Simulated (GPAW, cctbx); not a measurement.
# By hand: from a DFT structure factor to an extinction distance in AlGa3N4

AlGa3N4, P-43m (no. 215), a = 4.5526 Å, b = 4.5526 Å, c = 4.5526 Å, α = 90.00°, β = 90.00°, γ = 90.00°.

| atom | mult. | x | y | z |
| --- | --- | --- | --- | --- |
| Ga1 | 3 | 0 | 1/2 | 1/2 |
| Al1 | 1 | 0 | 0 | 0 |
| N1 | 4 | 0.2426 | 0.2426 | 0.2426 |

The cell is our own: ordered zincblende alloy in the eight-atom cube, 1 of 4 Ga sites given to Al.

A DFT run (GPAW, PBE, 600 eV, 5×5×5 k-points, Fermi–Dirac width 0.02 eV) gives the static X-ray structure factor of 020 as 63.464 e for the conventional cell; superposed free atoms give 64.527 e. **Problem.** Find the Fourier component V of the crystal potential and the two-beam extinction distance at 120 kV in both cases.

## Step 1: Geometry

The cell volume is Ω = 94.36 Å³ and d(020) = 2.2763 Å, so g = 1/d = 0.4393 Å⁻¹.

## Step 2: The nuclei

Electrons feel nuclei as well as electrons, so the nuclear charges are summed with the same phases.

Phase sums Σ exp(2πi h·x), turned so that the total is real and positive: Ga +3.000, Al +1.000, N -3.983. Then F_Z = 31 × (+3.000) + 13 × (+1.000) + 7 × (-3.983) = 78.12 e. The electron term has the same sign for this reflection.

## Step 3: Mott–Bethe

Poisson's equation, term by term, gives V = (e/4πε₀)(F_Z − F)/(πΩg²), with e/4πε₀ = 14.3996 V Å.

The prefactor is 14.3996 × 2.2763²/(π × 94.36) = 0.25171 V per electron. Free atoms: (78.12 − 64.527) × 0.25171 = 3.422 V. Crystal: (78.12 − 63.464) × 0.25171 = 3.689 V. F changes by -1.65 % and V by +7.8 %: the same 1.06 e is measured against F_Z − F = 13.6 e in place of F = 64.5 e.

## Step 4: Extinction distance

In the two-beam case ξ = 1/(λU) with U = 2γm₀eV/h², that is ξ = 150.41 V Å²/(γλV).

At 120 kV, λ = 0.03349 Å and γ = 1.2348. Free atoms: ξ = 1063 Å. Crystal: ξ = 986 Å. The thickness fringes go as sin²(πt/ξ), so the two patterns slip by a quarter of a period when t|1/ξ₁ − 1/ξ₀| = 1/4, at t ≈ 340 nm. Thermal motion, absorption and many-beam coupling, left out here, change a real pattern.

## Step 5: Answer

V(020) is 3.69 V against 3.42 V, and ξ is 986 against 1063 Å. Limits: static atoms, two beams.

Wall times of the underlying runs (AlGa3N4), on shared hosts:

| program | run | level | atoms | k-mesh | cutoff | hardware | wall time |
| --- | --- | --- | --- | --- | --- | --- | --- |
| GPAW | relaxation | PBE | 8 | 5×5×5 | 900 eV | 4 MPI ranks of Arm Neoverse V2 | 51 s |
| GPAW | SCF and density | PBE | 8 | 5×5×5 | 600 eV | 4 MPI ranks of Arm Neoverse V2 | 8.1 s |
| cctbx | structure factors | – | – | – | – | 1 thread of Arm Neoverse V2 | 0.28 s |

Each time is that of one step. Some steps read the files of earlier runs, which need not all be listed here.
